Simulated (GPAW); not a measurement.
# Ti K-edge XANES of rock-salt (TiN)₁₋ₓ(TiC)ₓ at x = 1

What does the Ti K edge look like in rock-salt (TiN)₁₋ₓ(TiC)ₓ at x = 1?

Program: GPAW 26.7.0. Level of theory: X-ray absorption from dipole matrix elements to empty bands, plane-wave PAW LDA. Results are calculated unless marked as measured.

### 1. The structure

It takes space group Fm-3m (No. 225, cubic). The conventional cell has a = 4.328 Å, b = 4.328 Å, c = 4.328 Å, α = 90.00°, β = 90.00°, γ = 90.00°. Nearest to Ti lie 6 C at 2.16 Å. C has 6 Ti at 2.16 Å nearest. 16-atom rock-salt cell, 8 of 8 N sites taken by C at random, lattice constants typed for the ends and interpolated (Vegard). Farther neighbours are not listed.

Coordinates:

```cif
data_structure
_symmetry_space_group_name_H-M 'P 1'
_symmetry_Int_Tables_number 1
_cell_length_a 6.1207
_cell_length_b 6.1207
_cell_length_c 6.1207
_cell_angle_alpha 60.000
_cell_angle_beta 60.000
_cell_angle_gamma 60.000
_cell_volume 162.14
loop_
_atom_site_label
_atom_site_type_symbol
_atom_site_fract_x
_atom_site_fract_y
_atom_site_fract_z
_atom_site_occupancy
Ti1 Ti 0.00000 0.00000 0.00000 1
C2 C 0.75000 0.25000 0.25000 1
Ti3 Ti 0.00000 0.00000 0.50000 1
C4 C 0.75000 0.25000 0.75000 1
Ti5 Ti 0.00000 0.50000 0.00000 1
C6 C 0.75000 0.75000 0.25000 1
Ti7 Ti 0.00000 0.50000 0.50000 1
C8 C 0.75000 0.75000 0.75000 1
Ti9 Ti 0.50000 0.00000 0.00000 1
C10 C 0.25000 0.25000 0.25000 1
Ti11 Ti 0.50000 0.00000 0.50000 1
C12 C 0.25000 0.25000 0.75000 1
Ti13 Ti 0.50000 0.50000 0.00000 1
C14 C 0.25000 0.75000 0.25000 1
Ti15 Ti 0.50000 0.50000 0.50000 1
C16 C 0.25000 0.75000 0.75000 1
```

### 2. The field without a hole

The ground state comes first: it tells whether the system has a gap, which decides how the excited electron is treated.

Contents of scf.py:

```python
import numpy as np
from ase import Atoms
from ase.parallel import parprint, paropen
from gpaw import GPAW, PW, FermiDirac, Mixer, MixerDif, setup_paths
from gpaw.test import gen
setup_paths.insert(0, '.')
gen('Ti', name='nch1s', xcname='LDA', corehole=(1, 0, 0), write_xml=True)
from gpaw.mpi import world
world.barrier()

atoms = Atoms('TiCTiCTiCTiCTiCTiCTiCTiC',
    cell=[[0, 4.328, 4.328],
     [4.328, 0, 4.328],
     [4.328, 4.328, 0]],
    scaled_positions=[[0, 0, 0],
     [0.75, 0.25, 0.25],
     [0, 0, 0.5],
     [0.75, 0.25, 0.75],
     [0, 0.5, 0],
     [0.75, 0.75, 0.25],
     [1, 0.5, 0.5],
     [0.75, 0.75, 0.75],
     [0.5, 0, 0],
     [0.25, 0.25, 0.25],
     [0.5, 1, 0.5],
     [0.25, 0.25, 0.75],
     [0.5, 0.5, 0],
     [0.25, 0.75, 0.25],
     [0.5, 0.5, 0.5],
     [0.25, 0.75, 0.75]],
    pbc=True)
atoms.calc = calc = GPAW(legacy_gpaw=True, mode=PW(500, force_complex_dtype=True), xc='LDA', setups={0: 'nch1s'},
    kpts={'size': (5, 5, 5), 'gamma': True}, occupations=FermiDirac(0.05),
    charge=0, mixer=Mixer(0.1, 5, 50), maxiter=150,
    convergence={'density': 0.0001, 'eigenstates': 1e-6}, txt='scf.txt')
energy = atoms.get_potential_energy() + calc.get_reference_energy()
ef = calc.get_fermi_level()
out = dict(energy=energy, fermi=ef, forces=atoms.get_forces().tolist())
parprint(f'all-electron energy {energy:.4f} eV, Fermi level {ef:.4f} eV')
ev = np.array([[calc.get_eigenvalues(k, s) for k in range(len(calc.get_ibz_k_points()))] for s in range(calc.get_number_of_spins())])
out['homo'], out['lumo'], out['counts'] = ev[ev < ef].max(), ev[ev > ef].min(), sorted(set((ev < ef).sum((0, 2)).tolist()))
out['filled'] = (ev[:, 0] < ef).sum(1).tolist()
import json
with paropen('out.json', 'w') as f:
    json.dump(out, f)
```

Run with:

```sh
$ OMP_NUM_THREADS=1 mpirun -n 4 gpaw python scf.py
```

Numbers of over 12 decimals in the logs are rounded to 6 here.

The log of the run:

```text
Input parameters:
  convergence: {density: 0.0001,
                eigenstates: 1e-06}
  kpts: {gamma: True,
         size: (5, 5, 5)}
  maxiter: 150
  mixer: {backend: pulay,
          beta: 0.1,
          method: separate,
          nmaxold: 5,
          weight: 50}
  mode: {ecut: 500.0,
         force_complex_dtype: True,
         name: pw}
  occupations: {fixmagmom: False,
                name: fermi-dirac,
                width: 0.05}
  setups: {0: nch1s}

Initialize ...

[... PAW data sets ...]

Reference energy: -193542.012771  # eV

Spin-paired calculation

[... convergence settings ...]
Symmetries present (total): 48
  [... symmetry matrices ...]

125 k-points: 5 x 5 x 5 Monkhorst-Pack grid
10 k-points in the irreducible part of the Brillouin zone
       k-points in crystal coordinates                weights
   0:     0.00000000    0.00000000    0.00000000          1/125
   1:     0.20000000    0.20000000    0.00000000          6/125
   2:     0.20000000    0.20000000    0.20000000          8/125
   3:     0.40000000    0.20000000   -0.20000000         24/125
   4:     0.40000000    0.20000000    0.20000000         12/125
   5:     0.40000000    0.40000000   -0.40000000         24/125
   6:     0.40000000    0.40000000   -0.20000000         12/125
   7:     0.40000000    0.40000000    0.00000000          6/125
   8:     0.40000000    0.40000000    0.20000000         24/125
   9:     0.40000000    0.40000000    0.40000000          8/125

Wave functions: Plane wave expansion
  Cutoff energy: 500.000 eV
  Number of coefficients (min, max): 4083, 4125
  Pulay-stress correction: 0.000000 eV/Ang^3 (de/decut=0.000000)
  Using FFTW library
  Wavefunction extrapolation:
    Improved wavefunction reuse through dual PAW basis

Occupation numbers: Fermi-Dirac:
  width: 0.0500  # eV

Eigensolver
   Davidson(niter=2)

Densities:
  Coarse grid: 32*32*32 grid
  Fine grid: 64*64*64 grid
  Total Charge: 0.000000

Density mixing:
  Method: separate
  Backend: pulay
  Linear mixing parameter: 0.1
  old densities: 5
  Width of damping distribution: 1.1
  Damping of long wavelength oscillations: 50

[... Hamiltonian set-up ...]
Number of atoms: 16
Number of atomic orbitals: 136
Number of bands in calculation: 81
Number of valence electrons: 128
Bands to converge: occupied

... initialized

Initializing position-dependent things.

Density initialized from atomic densities
Creating initial wave functions:
  81 bands from LCAO basis set

                      Ti   C
                    C     Ti
                      C

               C    Ti    C
              Ti   C
                    C
        Ti    C

            Ti
              Ti
       Ti

Atomic positions and initial magnetic moments

Positions:
   0 Ti     0.000000    0.000000    0.000000    ( 0.0000,  0.0000,  0.0000)
   1 C      2.164000    4.328000    4.328000    ( 0.0000,  0.0000,  0.0000)
   2 Ti     2.164000    2.164000    0.000000    ( 0.0000,  0.0000,  0.0000)
   3 C      4.328000    6.492000    4.328000    ( 0.0000,  0.0000,  0.0000)
   4 Ti     2.164000    0.000000    2.164000    ( 0.0000,  0.0000,  0.0000)
   5 C      4.328000    4.328000    6.492000    ( 0.0000,  0.0000,  0.0000)
   6 Ti     4.328000    6.492000    6.492000    ( 0.0000,  0.0000,  0.0000)
[...]
13 C      4.328000    2.164000    4.328000    ( 0.0000,  0.0000,  0.0000)
  14 Ti     4.328000    4.328000    4.328000    ( 0.0000,  0.0000,  0.0000)
  15 C      6.492000    4.328000    4.328000    ( 0.0000,  0.0000,  0.0000)

Unit cell:
           periodic     x           y           z      points  spacing
  1. axis:    yes    0.000000    4.328000    4.328000    32     0.1562
  2. axis:    yes    4.328000    0.000000    4.328000    32     0.1562
  3. axis:    yes    4.328000    4.328000    0.000000    32     0.1562

  Lengths:   6.120716   6.120716   6.120716
  Angles:   60.000000  60.000000  60.000000

Effective grid spacing dv^(1/3) = 0.1704

iter:   1  -173.074279
iter:   2  -160.696951   -0.27  -0.90
iter:   3  -153.973103   +0.53  -1.04
iter:   4  -154.976519   -0.21  -1.63
iter:   5  -156.226308   -0.35  -1.61
iter:   6  -155.105284   -1.39  -1.56
iter:   7  -155.236859   -2.27  -2.19
iter:   8  -155.197326   -2.88  -2.04
iter:   9  -155.076999   -1.83  -2.10
iter:  10  -155.085934   -1.85  -2.53
iter:  11  -155.088703c  -2.94  -3.21
iter:  12  -155.089691c  -3.67  -3.28
iter:  13  -155.089839c  -3.58  -3.33
iter:  14  -155.090170c  -3.94  -3.99
iter:  15  -155.090015c  -4.76  -3.64
iter:  16  -155.089884c  -4.87  -3.77
iter:  17  -155.090038c  -4.86  -3.92
iter:  18  -155.089917c  -5.60  -3.76
iter:  19  -155.089916c  -6.09c -4.15c

Converged after 19 iterations.

Dipole moment: (-0.000000, -0.000000, -0.000000) |e|*Ang

Energy contributions relative to reference atoms: (reference = -193542.012771)

Kinetic:       +119.045932
Potential:     -128.778904
External:        +0.000000
XC:            -145.460018
Entropy (-ST):   -0.021252
Local:           +0.113700
SIC:             +0.000000
--------------------------
Free energy:   -155.100541
Extrapolated:  -155.089916

Showing only first 2 kpts
 Kpt  Band  Eigenvalues  Occupancy
  0    62      9.90823    1.47277
  0    63      9.90824    1.47273
  0    64     10.56259    0.00001
  0    65     10.56259    0.00001

  1    62      9.74772    1.97153
  1    63     10.03948    0.33660
  1    64     10.03949    0.33657
  1    65     10.28652    0.00289

Fermi level: 9.95960

No gap
No difference between direct/indirect transitions

Forces in eV/Ang:
  0 Ti    0.00000   -0.00000   -0.00000
  1 C     0.00000   -0.00000   -0.00000
  2 Ti    0.00000    0.00000    0.00000
  3 C     0.00000   -0.00000   -0.00000
  4 Ti   -0.00000   -0.00000    0.00000
  5 C     0.00000   -0.00000   -0.00000
  6 Ti   -0.00000   -0.00000   -0.00000
[...]
13 C     0.00000    0.00000    0.00000
 14 Ti    0.00000    0.00000    0.00000
 15 C    -0.00000    0.00000    0.00000
Scalar-relativistic atomic LDA calculation for Ti (Titanium, Z=22)
Core hole in 1s state (1s occupation: 2.0)
600 radial gridpoints.
|------------------------------------------------|
|------------------------------------------------|
[... the atom generator's iteration count ...]

Energy contributions:
-------------------------
Kinetic:     +858.169401
XC:           -40.035523
Potential:  -1669.760805
-------------------------
Total:       -851.626927

state      eigenvalue         ekin         rmax
-----------------------------------------------
1s^2.0 :  -178.412898   235.142209        0.046
2s^2.0 :   -19.674824    40.676506        0.270
2p^6.0 :   -16.315972    39.591103        0.219
3s^2.0 :    -2.287902     8.427789        0.869
3p^6.0 :    -1.425558     7.161594        0.900
3d^2.0 :    -0.164024     3.704740        0.977
4s^2.0 :    -0.168799     0.875365        2.882
4p^0.0 :    -0.056429     0.465286        3.811
-----------------------------------------------
(units: Bohr and Hartree)

Generating PAW setup
Kinetic energy of the core from tauc = 793.509929
Cutoffs:
rc(s)=2.400
rc(p)=2.000
rc(d)=2.000
rc(vbar)=1.800
rc(comp)=2.300
rc(nct)=2.400

Kinetic energy of the core states: 789.184048
Charge: 0.0
Core electrons: 10.0
Valence electrons: 12.0
Pseudo-core charge: 0.000001
Shape function alpha=1.890
Pseudo-electron charge 6.382666
state    eigenvalue         norm
--------------------------------
3s(2) :    -2.287902     0.302066
4s(2) :    -0.168799     0.990650
3p(6) :    -1.425558     0.436626
4p(0) :    -0.056429     0.981035
3d(2) :    -0.164024     0.588737
*d    :     0.835976
--------------------------------

Diagonalizing with gridspacing h=0.050

state   all-electron     PAW
-------------------------------
3s:      -2.287902    -2.288205
3p:      -1.425558    -1.426242
3d:      -0.164024    -0.164519
*f:                    0.065395
-------------------------------
all-electron energy -193697.1027 eV, Fermi level 9.9596 eV
```

The job ended after 33 s (4 MPI ranks of Arm Neoverse V2, shared host; peak memory 0.27 GiB; 2.2 min of CPU time).

The mesh shows no gap, so the system is treated as a metal and the core electron is put at the Fermi level (neutral cell).

### 3. Cell without a hole, the energy reference

The photon energy needs a difference of total energies, so the cell and mesh of the coming hole run are first run without a hole.

Edit scf.py of step 2 so:

```diff
@@ -20,3 +20,3 @@
      [0.75, 0.75, 0.25],
-     [1, 0.5, 0.5],
+     [0, 0.5, 0.5],
      [0.75, 0.75, 0.75],
@@ -24,3 +24,3 @@
      [0.25, 0.25, 0.25],
-     [0.5, 1, 0.5],
+     [0.5, 0, 0.5],
      [0.25, 0.25, 0.75],
@@ -32,3 +32,3 @@
 atoms.calc = calc = GPAW(legacy_gpaw=True, mode=PW(500, force_complex_dtype=True), xc='LDA', setups={0: 'nch1s'},
-    kpts={'size': (5, 5, 5), 'gamma': True}, occupations=FermiDirac(0.05),
+    kpts={'size': (5, 5, 5), 'gamma': True}, occupations=FermiDirac(0.1),
     charge=0, mixer=Mixer(0.1, 5, 50), maxiter=150,
```

The log of the run:

```text
Input parameters:
  convergence: {density: 0.0001,
                eigenstates: 1e-06}
  kpts: {gamma: True,
         size: (5, 5, 5)}
  maxiter: 150
  mixer: {backend: pulay,
          beta: 0.1,
          method: separate,
          nmaxold: 5,
          weight: 50}
  mode: {ecut: 500.0,
         force_complex_dtype: True,
         name: pw}
  occupations: {fixmagmom: False,
                name: fermi-dirac,
[...]
4s(2) :    -0.168799     0.990650
3p(6) :    -1.425558     0.436626
4p(0) :    -0.056429     0.981035
3d(2) :    -0.164024     0.588737
*d    :     0.835976
--------------------------------

Diagonalizing with gridspacing h=0.050

state   all-electron     PAW
-------------------------------
3s:      -2.287902    -2.288205
3p:      -1.425558    -1.426242
3d:      -0.164024    -0.164519
*f:                    0.065395
-------------------------------
all-electron energy -193697.1020 eV, Fermi level 9.9298 eV
[key lines of the parts left out:]
Converged after 28 iterations.
Dipole moment: (0.000000, 0.000000, 0.000000) |e|*Ang
Free energy:   -155.132322
Fermi level: 9.92981
```

The job ended after 43 s (4 MPI ranks; peak memory 0.27 GiB).

Reference energy: -193697.102 eV with the cores included.

(Continued in part 2 of 2.)

[Banner, clock and machine lines of the logs are left out without a mark of their own.]

[Logs are printed without paths, hosts, clocks, repeated set-up lines and the standing remarks that a program may print on its own settings, such as how far it seeks lower states.]

[Hosts, paths, dates, database ids (printed as entryN), source tags and the programs' standing remarks are cut or masked in the printed files.]

[Lists of maxima count a maximum above −3 eV only where it reaches 4 % of the highest in the window and stands out from its surroundings by 2 % of it (1.5 % where it reaches 55 %); shoulders and weaker maxima are passed over, and of the rest the first, up to two pre-edge ones and the few strongest are named.]
